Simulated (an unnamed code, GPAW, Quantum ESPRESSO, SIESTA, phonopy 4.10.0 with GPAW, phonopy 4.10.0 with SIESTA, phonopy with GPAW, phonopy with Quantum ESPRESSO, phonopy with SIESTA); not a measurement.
# SnPbSe3 (Pm-3m): frozen phonons in the unit cell, part 2 of 2

Wanted: relaxed cell and Γ modes of SnPbSe3 (Pm-3m), from more than one program.

Quantum ESPRESSO 7.5; DFT LDA, plane waves, GBRV ultrasoft pseudopotentials (first level; the others are named where they enter).

So far, highest optical zone-centre mode (no LO-TO term) (cm⁻¹): step 5 (from forces to phonons, Quantum ESPRESSO LDA (own cell)) 240.

The structure was built from a prototype and need not be the compound's stable phase.

### 7. From forces to phonons, GPAW LDA

Level of this step: DFT LDA, scalar-relativistic, plane waves, GPAW PAW setups (phonopy 4.10.0 with GPAW).

Contents of phonons.py:

```python
import numpy as np
import phonopy

ph = phonopy.load('phonopy_disp.yaml', produce_fc=False, is_nac=False)
f = np.load('forces.npy')
ph.forces = f - f.mean(axis=1, keepdims=True)
ph.produce_force_constants()
ph.symmetrize_force_constants()
ph.run_qpoints([[0, 0, 0]])
print('THz', np.round(ph.qpoints.frequencies[0], 3))
ph.set_irreps([0, 0, 0], degeneracy_tolerance=0.05)
ph.show_irreps()
```

The run is started by

```bash
> python phonons.py
```

Output:

```text
THz [-3.203 -3.203 -3.203 -2.65  -2.65  -2.65  -1.081 -1.081 -1.081 -0.
 -0.    -0.     7.255  7.255  7.255]

-------------------------------
  Irreducible representations
-------------------------------
q-point: [0. 0. 0.]
Point group: m-3m
Point group at q-point: m-3m

Original rotation matrices:

     1         2         3         4         5         6
 --------  --------  --------  --------  --------  --------
  1  0  0  -1  0  0   0 -1  0   0  1  0  -1  0  0   1  0  0
  0  1  0   0 -1  0   1  0  0  -1  0  0   0 -1  0   0  1  0
  0  0  1   0  0 -1   0  0  1   0  0 -1   0  0  1   0  0 -1

     7         8         9        10        11        12
 --------  --------  --------  --------  --------  --------
  0  1  0   0 -1  0   1  0  0  -1  0  0   0 -1  0   0  1  0
 -1  0  0   1  0  0   0 -1  0   0  1  0  -1  0  0   1  0  0
  0  0  1   0  0 -1   0  0 -1   0  0  1   0  0 -1   0  0  1

    13        14        15        16        17        18
 --------  --------  --------  --------  --------  --------
 -1  0  0   1  0  0   0  1  0   0 -1  0   0  0  1   0  0 -1
  0  1  0   0 -1  0   1  0  0  -1  0  0   1  0  0  -1  0  0
  0  0 -1   0  0  1   0  0 -1   0  0  1   0  1  0   0 -1  0

    19        20        21        22        23        24
 --------  --------  --------  --------  --------  --------
  0  0  1   0  0 -1   0  0  1   0  0 -1   0  0  1   0  0 -1
  0 -1  0   0  1  0  -1  0  0   1  0  0   0  1  0   0 -1  0
  1  0  0  -1  0  0   0 -1  0   0  1  0  -1  0  0   1  0  0

    25        26        27        28        29        30
 --------  --------  --------  --------  --------  --------
  0  0 -1   0  0  1   0  0 -1   0  0  1   0  0 -1   0  0  1
  1  0  0  -1  0  0   0 -1  0   0  1  0  -1  0  0   1  0  0
  0 -1  0   0  1  0  -1  0  0   1  0  0   0  1  0   0 -1  0

    31        32        33        34        35        36
 --------  --------  --------  --------  --------  --------
  0  0 -1   0  0  1   0  1  0   0 -1  0   1  0  0  -1  0  0
[...]
37        38        39        40        41        42
 --------  --------  --------  --------  --------  --------
[...]
43        44        45        46        47        48
 --------  --------  --------  --------  --------  --------
[...]
Transformation matrix:

 1.000  0.000  0.000
 0.000  1.000  0.000
 0.000  0.000  1.000

Rotation matrices after transformation matrix:

     E         i        C4        S4       C4^2       sgh
 --------  --------  --------  --------  --------  --------
[...]
C4        S4       C4^2       sgh       C2        sgd
 --------  --------  --------  --------  --------  --------
[...]
C4^2       sgh       C2        sgd       C3        S6
 --------  --------  --------  --------  --------  --------
[...]
C2        sgd       C3        S6        C4        S4
 --------  --------  --------  --------  --------  --------
[...]
C3        S6        C2        sgd       C3        S6
 --------  --------  --------  --------  --------  --------
[...]
C4        S4        C3        S6        C4        S4
 --------  --------  --------  --------  --------  --------
[...]
0  1  0   0 -1  0   0  0  1   0  0 -1   0  0  1   0  0 -1
  1  0  0  -1  0  0   1  0  0  -1  0  0   0 -1  0   0  1  0

    C3        S6        C2        sgd       C3        S6
 --------  --------  --------  --------  --------  --------
  0 -1  0   0  1  0  -1  0  0   1  0  0   0 -1  0   0  1  0
  0  0  1   0  0 -1   0  0  1   0  0 -1   0  0 -1   0  0  1
 -1  0  0   1  0  0   0  1  0   0 -1  0   1  0  0  -1  0  0

    C2        sgd       C3        S6        C4        S4
 --------  --------  --------  --------  --------  --------
 -1  0  0   1  0  0   0  1  0   0 -1  0   1  0  0  -1  0  0
  0  0 -1   0  0  1   0  0 -1   0  0  1   0  0 -1   0  0  1
  0 -1  0   0  1  0  -1  0  0   1  0  0   0  1  0   0 -1  0

Character table:

  1 (  -3.203): T1u
    ( 3,   0.0) ( 3, 180.0) ( 1,   0.0) ( 1, 180.0) ( 1, 180.0) ( 1,   0.0)
    ( 1,   0.0) ( 1, 180.0) ( 1, 180.0) ( 1,   0.0) ( 1, 180.0) ( 1,   0.0)
    ( 1, 180.0) ( 1,   0.0) ( 1, 180.0) ( 1,   0.0) ( 0,   0.0) ( 0,   0.0)
    ( 1, 180.0) ( 1,   0.0) ( 0,   0.0) ( 0,   0.0) ( 1,   0.0) ( 1, 180.0)
    ( 0,   0.0) ( 0,   0.0) ( 1, 180.0) ( 1,   0.0) ( 0,   0.0) ( 0,   0.0)
    ( 1,   0.0) ( 1, 180.0) ( 0,   0.0) ( 0,   0.0) ( 1,   0.0) ( 1, 180.0)
    ( 0,   0.0) ( 0,   0.0) ( 1, 180.0) ( 1,   0.0) ( 0,   0.0) ( 0,   0.0)
    ( 1, 180.0) ( 1,   0.0) ( 0,   0.0) ( 0,   0.0) ( 1,   0.0) ( 1, 180.0)

  4 (  -2.650): T2u
    ( 3,   0.0) ( 3, 180.0) ( 1, 180.0) ( 1,   0.0) ( 1, 180.0) ( 1,   0.0)
    ( 1, 180.0) ( 1,   0.0) ( 1, 180.0) ( 1,   0.0) ( 1,   0.0) ( 1, 180.0)
    ( 1, 180.0) ( 1,   0.0) ( 1,   0.0) ( 1, 180.0) ( 0,   0.0) ( 0,   0.0)
    ( 1,   0.0) ( 1, 180.0) ( 0,   0.0) ( 0,   0.0) ( 1, 180.0) ( 1,   0.0)
    ( 0,   0.0) ( 0,   0.0) ( 1,   0.0) ( 1, 180.0) ( 0,   0.0) ( 0,   0.0)
    ( 1, 180.0) ( 1,   0.0) ( 0,   0.0) ( 0,   0.0) ( 1, 180.0) ( 1,   0.0)
    ( 0,   0.0) ( 0,   0.0) ( 1,   0.0) ( 1, 180.0) ( 0,   0.0) ( 0,   0.0)
    ( 1,   0.0) ( 1, 180.0) ( 0,   0.0) ( 0,   0.0) ( 1, 180.0) ( 1,   0.0)

  7 (  -1.081): T1u
[...]
10 (  -0.000): T1u
[...]
13 (   7.255): T1u
    ( 3,   0.0) ( 3, 180.0) ( 1,   0.0) ( 1, 180.0) ( 1, 180.0) ( 1,   0.0)
    ( 1,   0.0) ( 1, 180.0) ( 1, 180.0) ( 1,   0.0) ( 1, 180.0) ( 1,   0.0)
    ( 1, 180.0) ( 1,   0.0) ( 1, 180.0) ( 1,   0.0) ( 0,   0.0) ( 0,   0.0)
    ( 1, 180.0) ( 1,   0.0) ( 0,   0.0) ( 0,   0.0) ( 1,   0.0) ( 1, 180.0)
    ( 0,   0.0) ( 0,   0.0) ( 1, 180.0) ( 1,   0.0) ( 0,   0.0) ( 0,   0.0)
    ( 1,   0.0) ( 1, 180.0) ( 0,   0.0) ( 0,   0.0) ( 1,   0.0) ( 1, 180.0)
    ( 0,   0.0) ( 0,   0.0) ( 1, 180.0) ( 1,   0.0) ( 0,   0.0) ( 0,   0.0)
    ( 1, 180.0) ( 1,   0.0) ( 0,   0.0) ( 0,   0.0) ( 1,   0.0) ( 1, 180.0)
```

Numbers from this step:

```
highest optical zone-centre mode (no LO-TO term) : 242 cm⁻¹
lowest optical zone-centre mode                  : -106.8 cm⁻¹
```

No LO-TO term; unit eigenvectors of the mass-weighted matrix. Modes at Γ, with each element's share of the kinetic energy (negative means imaginary):

```tsv
mode	frequency (cm⁻¹)	symmetry	Pb %	Sn %	Se %
1	-106.8	T1u	29	4	66
2	-106.8	T1u	29	4	66
3	-106.8	T1u	29	4	66
4	-88.4	T2u	0	0	100
5	-88.4	T2u	0	0	100
6	-88.4	T2u	0	0	100
7	-36.1	T1u	34	47	19
8	-36.1	T1u	34	47	19
9	-36.1	T1u	34	47	19
10	0.0	T1u	37	21	42
11	0.0	T1u	37	21	42
12	0.0	T1u	37	21	42
13	242.0	T1u	0	27	73
14	242.0	T1u	0	27	73
15	242.0	T1u	0	27	73
```

Displacements in mode 3 (-106.8 cm⁻¹), the largest set to 1:
```
Pb1 -0.03 -0.58 -0.26
Sn2 -0.02 -0.30 -0.13
Se3  0.06  1.00 -0.01
Se4  0.06 -0.03  0.44
Se5  0.00  1.00  0.44
```

Displacements in mode 7 (-36.1 cm⁻¹), the largest set to 1:
```
Pb1  0.02  0.35 -0.64
Sn2 -0.03 -0.55  1.00
Se3  0.01  0.14  0.68
Se4  0.01 -0.38 -0.25
Se5 -0.02  0.14 -0.25
```

The highest optical mode goes from 240.5 cm⁻¹ in the first level to 242.0 cm⁻¹ in the same cell.

### 8. Side by side: Quantum ESPRESSO LDA GBRV ultrasoft 40 (own cell) and GPAW LDA 500

Both runs label their modes, so like is set beside like.

Numbers from this step:

```yaml
root_mean_square_difference: 4.38 cm⁻¹
largest_difference: 6.59 cm⁻¹
```

Optical modes, paired by symmetry label. Frequencies side by side, by row:

```tsv
q (reciprocal lattice)	mode	Quantum ESPRESSO LDA GBRV ultrasoft 40 (own cell) (cm⁻¹)	GPAW LDA 500 (cm⁻¹)
0 0 0	1	-110.2	-106.8
0 0 0	2	-110.2	-106.8
0 0 0	3	-110.2	-106.8
0 0 0	4	-94.98	-88.39
0 0 0	5	-94.98	-88.39
0 0 0	6	-94.98	-88.39
0 0 0	7	-40.5	-36.07
0 0 0	8	-40.5	-36.07
0 0 0	9	-40.5	-36.07
0 0 0	13	240.5	242
0 0 0	14	240.5	242
0 0 0	15	240.5	242
```

The largest difference on the solved modes is 6.6 cm⁻¹, 2.7 % of the first level's highest frequency, on a mode that goes from 95i to 88i cm⁻¹.

### 9. Forces on displaced atoms, SIESTA LDA DZP

Strictly confined atomic orbitals (DZP) keep the basis small; forces then carry an error of the basis and a ripple from the real-space grid.

This step: DFT LDA, numerical atomic orbitals (DZP), PseudoDojo norm-conserving pseudopotentials converted to PSML (SIESTA 5.4.2).

Contents of forces.py:

```python
import os
import numpy as np
from ase.io import read, write
from ase.units import Rydberg
from ase.calculators.siesta import Siesta
from ase.calculators.siesta.parameters import Species
from glob import glob

def calculator(label):
    return Siesta(label='siesta', directory=label, command='mpirun -n 4 siesta < PREFIX.fdf > PREFIX.out', xc='PW92', basis_set='DZP',
                  energy_shift=0.01 * Rydberg, mesh_cutoff=800 * Rydberg, spin='non-polarized', pseudo_path=os.path.abspath('pseudo'), symlink_pseudos=True,
                  species=[Species(symbol=e, basis_set='DZP', pseudopotential=e + '.psml') for e in ['Pb', 'Sn', 'Se']],
                  fdf_arguments={'kgrid.MonkhorstPack': ['8 0 0 0.0', '0 8 0 0.0', '0 0 8 0.0'], 'SCF.DM.Tolerance': 1e-6, 'MaxSCFIterations': 200, 'SCF.MustConverge': True,
                                 'ElectronicTemperature': '0.1 eV', 'SCF.Mixer.Weight': 0.2, 'SCF.Mixer.History': 8, 'Diag.ParallelOverK': True,
                                 'Grid.CellSampling': ['0.5 0.5 0.0', '0.5 0.0 0.5', '0.0 0.5 0.5']})

forces = []
for name in sorted(glob('POSCAR-*')):
    atoms = read(name, format='vasp')
    atoms.calc = calculator(name.replace('POSCAR', 'disp'))
    forces.append(atoms.get_forces())
    print(name, 'energy', round(atoms.get_potential_energy(), 6), 'eV  largest force', round(float(abs(forces[-1]).max()), 5), 'eV/A', flush=True)
np.save('forces.npy', np.array(forces))
```

Contents of POSCAR:

```
Pb Sn Se
 1.0000000000000000
     5.1523357999999986    0.0000000000000000    0.0000000000000000
     0.0000000000000000    5.1523357999999986    0.0000000000000000
     0.0000000000000000    0.0000000000000000    5.1523357999999986
 Pb  Sn  Se 
   1   1   3
Direct
  0.0000000000000000  0.0000000000000000  0.0000000000000000
  0.5000000000000000  0.5000000000000000  0.5000000000000000
  0.5000000000000000  0.5000000000000000  0.0000000000000000
  0.5000000000000000  0.0000000000000000  0.5000000000000000
  0.0000000000000000  0.5000000000000000  0.5000000000000000
```

Contents of displace.py:

```python
import phonopy
from phonopy.interface.calculator import read_crystal_structure, write_supercells_with_displacements

cell, info = read_crystal_structure('POSCAR', interface_mode='vasp')
ph = phonopy.Phonopy(cell, supercell_matrix=[1, 1, 1], primitive_matrix='P')
ph.generate_displacements(distance=0.02)
write_supercells_with_displacements('vasp', ph.supercell, ph.supercells_with_displacements)
ph.save('phonopy_disp.yaml')
print(len(ph.supercells_with_displacements), 'displaced supercells of', len(ph.supercell), 'atoms')
```

The run is started by

```bash
> python displace.py
> python forces.py
```

Output:

```text
POSCAR-001 energy -13935.983475 eV  largest force 0.05395 eV/A
POSCAR-002 energy -13935.981276 eV  largest force 0.23349 eV/A
POSCAR-003 energy -13935.981616 eV  largest force 0.21287 eV/A
```

Worked out from the results:

```yaml
net_force_left_over_by_displaced_cell: 9.50e-4, 3.30e-4, 7.00e-5 eV/Å
```

The largest force components lie between 0.054 and 0.23 eV/Å.

### 10. Force constants by phonopy, SIESTA LDA DZP

phonons.py is that of step 7.

The run is started by

```bash
> python phonons.py
```

Output:

```text
THz [-3.302 -3.302 -3.302 -2.776 -2.776 -2.776 -1.112 -1.112 -1.112 -0.
 -0.     0.     8.111  8.111  8.111]

-------------------------------
  Irreducible representations
-------------------------------
q-point: [0. 0. 0.]
Point group: m-3m
Point group at q-point: m-3m

Original rotation matrices:

     1         2         3         4         5         6
 --------  --------  --------  --------  --------  --------
  1  0  0  -1  0  0   0 -1  0   0  1  0  -1  0  0   1  0  0
  0  1  0   0 -1  0   1  0  0  -1  0  0   0 -1  0   0  1  0
  0  0  1   0  0 -1   0  0  1   0  0 -1   0  0  1   0  0 -1

     7         8         9        10        11        12
 --------  --------  --------  --------  --------  --------
[...]
13        14        15        16        17        18
 --------  --------  --------  --------  --------  --------
[...]
37        38        39        40        41        42
[...]
43        44        45        46        47        48
[...]
Transformation matrix:

 1.000  0.000  0.000
 0.000  1.000  0.000
[...]
C2        sgd       C3        S6        C4        S4
[...]
C3        S6        C2        sgd       C3        S6
[...]
C4        S4        C3        S6        C4        S4
[...]
C3        S6        C2        sgd       C3        S6
 --------  --------  --------  --------  --------  --------
[...]
C2        sgd       C3        S6        C4        S4
 --------  --------  --------  --------  --------  --------
[...]
0  0 -1   0  0  1   0  0 -1   0  0  1   0  0 -1   0  0  1
  0 -1  0   0  1  0  -1  0  0   1  0  0   0  1  0   0 -1  0

Character table:

  1 (  -3.302): T1u
    ( 3,   0.0) ( 3, 180.0) ( 1,   0.0) ( 1, 180.0) ( 1, 180.0) ( 1,   0.0)
    ( 1,   0.0) ( 1, 180.0) ( 1, 180.0) ( 1,   0.0) ( 1, 180.0) ( 1,   0.0)
    ( 1, 180.0) ( 1,   0.0) ( 1, 180.0) ( 1,   0.0) ( 0,   0.0) ( 0,   0.0)
[...]
4 (  -2.776): T2u
[...]
7 (  -1.112): T1u
[...]
10 (  -0.000): T1u
[...]
13 (   8.111): T1u
[...]
( 0,   0.0) ( 0,   0.0) ( 1, 180.0) ( 1,   0.0) ( 0,   0.0) ( 0,   0.0)
    ( 1, 180.0) ( 1,   0.0) ( 0,   0.0) ( 0,   0.0) ( 1,   0.0) ( 1, 180.0)
```

Worked out from the results:

| Property | Result |
| --- | --- |
| highest optical zone-centre mode (no LO-TO term) | 270.5 cm⁻¹ |
| lowest optical zone-centre mode | -110.2 cm⁻¹ |

No LO-TO term; unit eigenvectors of the mass-weighted matrix. The modes at Γ (shares of kinetic energy by element, %) (negative means imaginary):

```tsv
mode	frequency (cm⁻¹)	symmetry	Pb %	Sn %	Se %
1	-110.2	T1u	25	7	69
2	-110.2	T1u	25	7	69
3	-110.2	T1u	25	7	69
4	-92.6	T2u	0	0	100
5	-92.6	T2u	0	0	100
6	-92.6	T2u	0	0	100
7	-37.1	T1u	38	45	17
8	-37.1	T1u	38	45	17
9	-37.1	T1u	38	45	17
10	0.0	T1u	37	21	42
11	0.0	T1u	37	21	42
12	0.0	T1u	37	21	42
13	270.5	T1u	0	27	73
14	270.5	T1u	0	27	73
15	270.5	T1u	0	27	73
```

The highest optical mode goes from 240 cm⁻¹ in the first level to 271 cm⁻¹ in the same cell.

### 11. Side by side: Quantum ESPRESSO LDA GBRV ultrasoft 40 (own cell) and SIESTA LDA DZP

Worked out from the results:

| Item | Value |
| --- | --- |
| root-mean-square difference | 15.18 cm⁻¹ |
| largest difference | 30.07 cm⁻¹ |

Optical modes, paired by symmetry label. Frequencies side by side, by row:

```tsv
q (reciprocal lattice)	mode	Quantum ESPRESSO LDA GBRV ultrasoft 40 (own cell) (cm⁻¹)	SIESTA LDA DZP (cm⁻¹)
0 0 0	1	-110.2	-110.2
0 0 0	2	-110.2	-110.2
0 0 0	3	-110.2	-110.2
0 0 0	4	-94.98	-92.6
0 0 0	5	-94.98	-92.6
0 0 0	6	-94.98	-92.6
0 0 0	7	-40.5	-37.1
0 0 0	8	-40.5	-37.1
0 0 0	9	-40.5	-37.1
0 0 0	13	240.5	270.5
0 0 0	14	240.5	270.5
0 0 0	15	240.5	270.5
```

The largest difference on the solved modes is 30.1 cm⁻¹, 13 % of the first level's highest frequency, on a mode that goes from 240 to 271 cm⁻¹.

### 12. The ladder

Results are set side by side.

Optical modes at the zone centre, no LO-TO term. Levels:

```tsv
level	volume (Å³/atom)	highest (cm⁻¹)	median (cm⁻¹)	lowest optical (cm⁻¹)	imaginary modes
Quantum ESPRESSO LDA GBRV ultrasoft 40 (own cell)	27.36	240.5	-67.7	-110.2	9
GPAW LDA 500	27.36	242	-62.2	-106.8	9
SIESTA LDA DZP	27.36	270.5	-64.8	-110.2	9
```

The highest mode spans 240.5 to 270.5 cm⁻¹ over the rows.

### 13. What came out

| Item | Value |
| --- | --- |
| space group after relaxation | Pm-3m |
| highest and lowest optical mode, Quantum ESPRESSO LDA GBRV ultrasoft 40 (own cell) | 240 and -110 cm⁻¹ |
| highest and lowest optical mode, GPAW LDA 500 | 242 and -107 cm⁻¹ |
| highest and lowest optical mode, SIESTA LDA DZP | 270 and -110 cm⁻¹ |
| highest optical zone-centre mode (no LO-TO term) (first level) | 240.5 cm⁻¹ |

In words: With Quantum ESPRESSO LDA the optical modes of SnPbSe3 at the zone centre run from 110i to 240 cm⁻¹, so the structure is a saddle point at this level. In the first level's cell, GPAW LDA 500 misses Quantum ESPRESSO LDA GBRV ultrasoft 40 by 1.8 %, and SIESTA LDA DZP, the farthest, misses it by 6.3 % of its highest frequency (root mean square). GPAW LDA 500 and SIESTA LDA DZP stand 6.0 % apart by the same measure. Imaginary modes count as negative numbers here; near zero a small change of the force constants moves a frequency far, so these shares overstate differences in soft modes and another measure could rank the levels otherwise. The levels ran on unlike k meshes (6×6×6 and 8×8×8), which enters the differences in a metal. Every level has imaginary modes at the zone centre, so this structure is a saddle point. These are harmonic frequencies at zero temperature: anharmonic shifts and linewidths and thermal expansion are left out. Spin-orbit coupling is left out, which can matter for the heavy elements here. The functional closes or nearly closes the gap here, so the crystal was run with smearing as for a metal, whatever it is in nature. The unnamed code's run uses PAW files made for PBE under another functional. The structure is a hypothetical one, built on a prototype. The electrons are smeared by 0.1 eV in the forces, which acts like an electron temperature; in a metal or semimetal, modes can move by several per cent with it and with the k mesh.

[Host names and launcher messages were left out of these logs when they were recorded.]

[Logs are printed without paths, hosts, clocks, repeated set-up lines and the standing remarks that a program may print on its own settings, such as how far it seeks lower states.]

[Hosts, paths, dates, database ids (printed as entryN), source tags and the programs' standing remarks are cut or masked in the printed files.]
